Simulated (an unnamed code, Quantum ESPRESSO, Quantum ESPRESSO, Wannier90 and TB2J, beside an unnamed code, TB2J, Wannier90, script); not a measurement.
## 1 ML Co on Os(0001), fcc site, 1 substrate layers: exchange couplings from Wannier functions

How far can couplings from a Wannier model of 1 ML Co on Os(0001), fcc site, 1 substrate layers be trusted?

Main program and level: Quantum ESPRESSO, Wannier90 and TB2J, beside the unnamed code; PBE, plane waves, collinear spins.

This account leaves out most program logs.

In doubt: couplings from runs with rigid moments are approximate, which would bear on exchange couplings and what follows from them.

**1. Set-up**

The cell holds 2 atoms: 1 Os and 1 Co. Cell: a = 2.734 Å, b = 2.734 Å, c = 16.087 Å, α = 90.0°, β = 90.0°, γ = 120.0°. pseudomorphic film on a typed substrate lattice, hard-sphere layer spacings, unrelaxed, 14 A of vacuum. Vacuum lies along c.

 

**2. Collinear state**

Isotropic couplings come from the two spin channels of a collinear state, so this run has no spin–orbit coupling. It also sets the energy scale for the windows.

Starting order: parallel moments.

Input file scf.in:

```
&control
  calculation = 'scf', prefix = 'w', outdir = './tmp', pseudo_dir = './pseudo'
/
&system
  ibrav = 0, nat = 2, ntyp = 2
  ecutwfc = 98
  occupations = 'smearing', smearing = 'fd', degauss = 0.003675
  nbnd = 29
  nspin = 2
  starting_magnetization(2) = 0.176
/
&electrons
  conv_thr = 1e-09, mixing_beta = 0.4, mixing_mode = 'plain', electron_maxstep = 100
/
CELL_PARAMETERS angstrom
 2.73410000 0.00000000 0.00000000
 -1.36705000 2.36780000 0.00000000
 0.00000000 0.00000000 16.08738700
ATOMIC_SPECIES
 Os 1.0 Os.upf
 Co 1.0 Co.upf
ATOMIC_POSITIONS crystal
 Os 0.00000000 0.00000000 0.43512400
 Co 0.66666700 0.33333300 0.56487600
K_POINTS automatic
 6 6 1 0 0 0
```

Command:

```sh
OMP_NUM_THREADS=1 mpirun -n 2 pw.x -nk 2 -in scf.in > scf.out
```

This step gave:

```
Fermi energy           : 1.702 eV
magnetization          : 2.21 μB
absolute magnetization : 2.38 μB
```

Spin moment in the sphere by atom:

```
atom  spin moment in the sphere (μB)
 Os1                            0.22
 Co2                            1.98
```

The run ends ferromagnetic, in the typed pattern.

**3. States on the Wannier mesh**

This interface needs every point of a uniform mesh, without symmetry, and many empty states for the outer window.

Input file nscf.in:

```
&control
  calculation = 'nscf', prefix = 'w', outdir = './tmp', pseudo_dir = './pseudo', verbosity = 'low'
/
&system
  ibrav = 0, nat = 2, ntyp = 2
  ecutwfc = 98
  occupations = 'smearing', smearing = 'fd', degauss = 0.003675
  nbnd = 89
  nspin = 2
  starting_magnetization(2) = 0.176
  nosym = .true., noinv = .true.
/
&electrons
  conv_thr = 1e-09, mixing_beta = 0.4, mixing_mode = 'plain', electron_maxstep = 100, diago_full_acc = .true.
/
CELL_PARAMETERS angstrom
 2.73410000 0.00000000 0.00000000
 -1.36705000 2.36780000 0.00000000
 0.00000000 0.00000000 16.08738700
ATOMIC_SPECIES
 Os 1.0 Os.upf
 Co 1.0 Co.upf
ATOMIC_POSITIONS crystal
 Os 0.00000000 0.00000000 0.43512400
 Co 0.66666700 0.33333300 0.56487600
K_POINTS crystal
36
 0.0000000000 0.0000000000 0.0000000000 0.02777778
 0.0000000000 0.1666666667 0.0000000000 0.02777778
 0.0000000000 0.3333333333 0.0000000000 0.02777778
 ... (the rest of the uniform mesh)
```

Command:

```sh
OMP_NUM_THREADS=1 mpirun -n 2 pw.x -nk 2 -in nscf.in > nscf.out
```

**4. The interface to Wannier90, spin up**

Overlaps and projections are written for Wannier90; the same call with spin_component = 'down' serves the other channel.

Input file pw2wan.in:

```
&inputpp
  outdir = './tmp', prefix = 'w', seedname = 'w_up'
  write_mmn = .true., write_amn = .true., spin_component = 'up'
/
```

Command:

```sh
OMP_NUM_THREADS=1 mpirun -n 2 pw2wannier90.x -in pw2wan.in > pw2wannier90_up.out
```

**5. Subspace and localisation, spin up**

Wannier90 first disentangles the subspace, then fixes the gauge.

Input file w_up.win:

```
num_wann = 18
num_bands = 81
exclude_bands = 1-8
dis_win_max = 42.48
dis_froz_max = 4.7
dis_num_iter = 200
dis_conv_tol = 1e-7
dis_mix_ratio = 0.8
num_iter = 100
conv_tol = 1e-6
conv_window = 4
num_print_cycles = 50
guiding_centres = true
write_hr = true
write_xyz = true
begin projections
f=0.000000,0.000000,0.435124:s;p;d
f=0.666667,0.333333,0.564876:s;p;d
end projections
begin unit_cell_cart
ang
 2.73410000 0.00000000 0.00000000
 -1.36705000 2.36780000 0.00000000
 0.00000000 0.00000000 16.08738700
end unit_cell_cart
begin atoms_frac
Os 0.00000000 0.00000000 0.43512400
Co 0.66666700 0.33333300 0.56487600
end atoms_frac
mp_grid = 6 6 1
begin kpoints
 0.0000000000 0.0000000000 0.0000000000
 0.0000000000 0.1666666667 0.0000000000
 0.0000000000 0.3333333333 0.0000000000
 ... (the rest of the uniform mesh)
end kpoints
```

Command:

```sh
OMP_NUM_THREADS=1 mpirun -n 2 wannier90.x w_up > wannier90_up.out
```

Wannier90's subspace iteration was stopped at its cap, which is common practice; the check of the interpolation is the first test of the model.

This step gave:

```yaml
gauge_invariant_spread: 14.05 Å²
diagonal_spread: 0.01749 Å²
off_diagonal_spread: 3.572 Å²
total_spread: 17.64 Å²
```

Interpolated by postw90 (geninterp) along a path through the zone, the model misses the run's bands near the Fermi energy by 20 meV r.m.s. (161 meV at most).

**6. Subspace and localisation, spin down**

w_dn.win is the same file as w_up.win; the overlaps are those of the other spin channel.

Command:

```sh
OMP_NUM_THREADS=1 mpirun -n 2 wannier90.x w_dn > wannier90_dn.out
```

Wannier90's subspace iteration was stopped at its cap, which is common practice; the check of the interpolation is the first test of the model.

Read from the output:

```yaml
gauge_invariant_spread: 13.78 Å²
diagonal_spread: 0.009370 Å²
off_diagonal_spread: 3.776 Å²
total_spread: 17.56 Å²
```

Interpolated by postw90 (geninterp) along a path through the zone, the model misses the run's bands near the Fermi energy by 7.6 meV r.m.s. (49 meV at most).

**7. Couplings by TB2J, mesh 7×7×1**

TB2J builds Green's functions from the two spin models and rotates the on-site exchange splitting of each magnetic atom.

Command:

```sh
OMP_NUM_THREADS=1 wann2J.py --posfile POSCAR --efermi 1.7020 --kmesh 7 7 1 --elements Co --prefix_up w_up --prefix_down w_dn --emin -9.3 --nz 60 --rcut 8 --np 1 --output_path TB2J_results > tb2j.out
```

exchange.out, its first lines:

```text
==========================================================================================
Information:
Exchange parameters generated by TB2J 0.9.22
 Input from collinear Wannier90 data.
 Tight binding data from ./.
 Prefix of wannier function files:w_up and w_dn.
Warning: Please check if the noise level of Wannier function Hamiltonian to make sure it is much smaller than the exchange values.

Wannier90 WS interpolation: global ndegen Wigner-Seitz weights (scheme 1).

==========================================================================================
Cell (Angstrom):
2.73410000  0.00000000  0.00000000
-1.36705000  2.36780000  0.00000000
0.00000000  0.00000000  16.08738700

==========================================================================================
Atoms:
(Note: charge and magmoms only count the wannier functions.)
Atom number        x             y             z       w_charge  w_magmom
Os1             0.00000000    0.00000000    7.00000818    8.0011    0.2064
Co1             1.36705137    0.78926588    9.08737882    8.8800    1.8177
Total                                                    16.8811    2.0241

==========================================================================================
Orbitals used in decomposition:
The name of the orbitals for the decomposition:
Co1 : ['orb_1', 'orb_2', 'orb_3', 'orb_4', 'orb_5', 'orb_6', 'orb_7', 'orb_8', 'orb_9']

==========================================================================================
Exchange:
    i      j          R        J_iso(meV)          vector          distance(A)
----------------------------------------------------------------------------------------
   Co1   Co1   ( -1,  -1,   0) -3.3070   (-1.367, -2.368,  0.000)  2.734
J_iso: -3.3070
Combined J tensor (meV) [J = Jiso*I + DMI_antisymmetric + Jani_symmetric]:
[[-3.307  0.     0.   ]
 [ 0.    -3.307  0.   ]
 [ 0.     0.    -3.307]]
----------------------------------------------------------------------------------------
   Co1   Co1   (  0,  -1,   0) 10.4101   ( 1.367, -2.368,  0.000)  2.734
J_iso: 10.4101
Combined J tensor (meV) [J = Jiso*I + DMI_antisymmetric + Jani_symmetric]:
[[10.41  0.    0.  ]
 [ 0.   10.41  0.  ]
 [ 0.    0.   10.41]]
----------------------------------------------------------------------------------------
   Co1   Co1   (  0,   1,   0) 10.4101   (-1.367,  2.368,  0.000)  2.734
J_iso: 10.4101
Combined J tensor (meV) [J = Jiso*I + DMI_antisymmetric + Jani_symmetric]:
[[10.41  0.    0.  ]
 [ 0.   10.41  0.  ]
 [ 0.    0.   10.41]]
----------------------------------------------------------------------------------------
   Co1   Co1   (  1,   1,   0) -3.3070   ( 1.367,  2.368,  0.000)  2.734
J_iso: -3.3070
Combined J tensor (meV) [J = Jiso*I + DMI_antisymmetric + Jani_symmetric]:
[[-3.307  0.     0.   ]
 [ 0.    -3.307  0.   ]
 [ 0.     0.    -3.307]]
```

**8. Couplings by TB2J, mesh 9×9×1**

A finer mesh tests the convergence of the sums.

Command:

```sh
OMP_NUM_THREADS=1 wann2J.py --posfile POSCAR --efermi 1.7020 --kmesh 9 9 1 --elements Co --prefix_up w_up --prefix_down w_dn --emin -9.3 --nz 60 --rcut 8 --np 1 --output_path TB2J_results > tb2j.out
```

From the coarser to the finer mesh the mean of the nearest shell goes from 6.13 to 12.1 meV, so these sums are not converged.

**9. The force theorem without a model**

The same theorem can be summed over the plane-wave states with the whole exchange field, which needs no model and serves as the reference.

Input file input.yaml:

```yaml
crystal:
  lattice:
    - [2.7341, 0.0, 0.0]
    - [-1.36705, 2.3678, 0.0]
    - [0.0, 0.0, 16.087387]
  atoms:
    - { symbol: Os, position: [0.0, 0.0, 0.435124] }
    - { symbol: Co, position: [0.666667, 0.333333, 0.564876], spin: 2.0 }
magnetization:
  spin_polarized: true
kpoints:
  mp_grid: { grid: [6, 6, 1] }
scf:
  occupations: { method: fermi_dirac, width: 0.1 }
  max_iter: 120
hamiltonian:
  xc: pbe
output:
  eigenstates:
    nscf_kmesh: { grid: [11, 11, 1] }
    top_band: c49
    exchange_couplings: { magnetic: [{ species: Co }], moments: rigid }
```

Command:

```sh
dft run input.yaml --threads 2 --pin off --max-ram 5120MiB --backend cpu --events-out ev --progress --plain --runs-dir out
```

The job ended after 13 s (2 threads; peak memory 0.42 GiB).

Both sets by shell (meV; means, or a range where the pairs of a shell differ clearly):

```
 pair  distance (Å)  pairs           TB2J  without a model
Co-Co         2.734      6   7.30 to 17.1             16.3
Co-Co         4.736      6  -6.86 to 1.51            0.173
Co-Co         5.468      6  -2.81 to 2.90            -1.47
```

**10. Outcome**

```json
{"J of Co-Co at 2.734 Å, TB2J (E = −Σ J e·e, ordered pairs)": "7.30 to 17.1 meV", "J of Co-Co at 2.734 Å, without a model": "16.3 meV", "r.m.s. difference over the listed pairs": "49 % of the reference"}
```

**Reading.** For the strongest shell of the reference, Co-Co at 2.734 Å, TB2J gives 7.30 to 17.1 meV and the sum without a model 16.3 meV; over all listed pairs the two differ by 49 % of the reference (r.m.s.). Bonds that the symmetry of this state makes equal differ in TB2J by up to 57 % of its largest coupling, so the Wannier model or TB2J's handling of it breaks the symmetry, and the couplings can't be used. TB2J takes the on-site part of the exchange splitting and leaves out spin-dependent hoppings, so its couplings hang on the Wannier functions; known faults of TB2J with misplaced Wannier centres can add to a miss. The reference is free of that choice, but its convergence in the mesh wasn't tested. Potentials (norm-conserving and PAW), meshes and smearings (0.05 and 0.1 eV) differ too, and the largest site moments are 1.98 and 1.93 μB. Os carries a moment too, and its couplings are in neither set. Both rotate rigid moments at a frozen potential, which can miss size and sign. The typed state was kept; it was not shown to be the lowest, and a real sample may order otherwise.

[Logs and program files are shortened in this print: banners, set-up blocks, solver, clock and traceback lines can be left out without a mark of their own.]

[Logs are printed without paths, hosts, clocks, repeated set-up lines and the standing remarks that a program may print on its own settings, such as how far it seeks lower states.]

[Hosts, paths, dates, database ids (printed as entryN), source tags and the programs' standing remarks are cut or masked in the printed files.]

[Where a cell is said to come from a database of computed structures, the database is the Materials Project.]

[Lattice constants of own cells that a recipe calls measured were typed without a cited source.]

[This study's Quantum ESPRESSO runs used version 7.5.]
